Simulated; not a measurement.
# Cd2C (model cell, started as antifluorite), mode at q = (0, -0.5, -0.5) of 35.6i cm⁻¹, pattern of space group no. 137: energy from the parent against largest atomic shift, fitted and tested on a withheld row

System: Cd2C (model cell, started as antifluorite), mode at q = (0, -0.5, -0.5) of 35.6i cm⁻¹, pattern of space group no. 137, 2 C and 4 Cd in the cell. Cell as run: a = 4.085, b = 4.085, c = 5.777 Å, angles 90.0, 90.0, 90.0°, 6 atoms. From the study “Cd2C (model cell, started as antifluorite): following an unstable mode”.

Method: DFT PBEsol, scalar-relativistic, plane waves, PAW. Settings shared by all rows: cutoff 420 eV, Methfessel-Paxton occupations, smearing width 0.2 eV. Each path keeps the symmetry of its pattern, so a lower phase may lie along a pattern not tried. A phonon run warned that its eigensolver left some bands unconverged in a pass. The starting cell was built on a prototype and not taken from a measurement, so the phase need not exist.

Results; the value marked ? is withheld:

```csv
largest atomic shift (Å),energy from the parent (meV/atom)
0,0.00
0.04,-0.28
0.08,-1.11
0.14,-3.23
0.22,-7.05
0.32,?
0.45,-12.79
0.6,-0.24
```

Q: Choose a law, fit it, and give the withheld energy from the parent (largest atomic shift = 0.32 Å).

**Law.** Measured from the parent, where it is zero, the energy is expanded in even powers of the amplitude, as for a mode whose two signs are alike. In symbols, E = c2 u² + c4 u⁴ + c6 u⁶, with energy from the parent in meV/atom.

**Fit.** Least squares on 6 rows gives c2 = -176.32, c4 = 650.006 and c6 = -450.226.

| largest atomic shift (Å) | computed | fit | computed − fit |
| --- | --- | --- | --- |
| 0.04 | -0.28 | -0.280 | 0.000 |
| 0.08 | -1.11 | -1.102 | -0.008 |
| 0.14 | -3.23 | -3.210 | -0.020 |
| 0.22 | -7.05 | -7.062 | 0.012 |
| 0.45 | -12.79 | -12.789 | -0.001 |
| 0.6 | -0.24 | -0.240 | 0.000 |

The quadratic term is negative, so the parent is unstable along this mode; the fit's minimum lies at u = 0.404 Å, 13.4 meV/atom down.

**Prediction.** At largest atomic shift = 0.32 Å the law predicts -11.723 meV/atom. The computed value is -11.62 meV/atom, 0.103 above the prediction (0.9 % of it). The row lies between fitted rows, so this is an interpolation. The miss is 10 times the rms residual of the fit, 0.010.

Wall times in the study that this comes from, which may hold more runs than are used here (PBEsol, Cd2C, cutoff 420 eV), all on 4 threads of AMD EPYC 9R14 (Zen 4), shared host:

| run | atoms | k-mesh | q-mesh | runs | wall time |
| --- | --- | --- | --- | --- | --- |
| SCF | 3 | 6×6×6 | – | 1 | 0.37 s |
| cell relaxation | 3 | 6×6×6 | – | 1 | 1.5 s |
| cell relaxation | 3 | 12×12×12 | – | 2 | 2.2 to 2.8 s each |
| SCF | 3 | 12×12×12 | – | 1 | 0.93 s |
| DFPT phonons | 3 | 12×12×12 | – | 1 | 11 s |
| DFPT phonons | 3 | 12×12×12 | 4×4×4 | 1 | 5.7 min |
| SCF | 6 | 10×10×6 | – | 8 | 2.4 to 2.8 s each |

[Logs are printed without paths, hosts, clocks, repeated set-up lines and the standing remarks that a program may print on its own settings, such as how far it seeks lower states.]

[Hosts, paths, dates, database ids (printed as entryN), source tags and the programs' standing remarks are cut or masked in the printed files.]
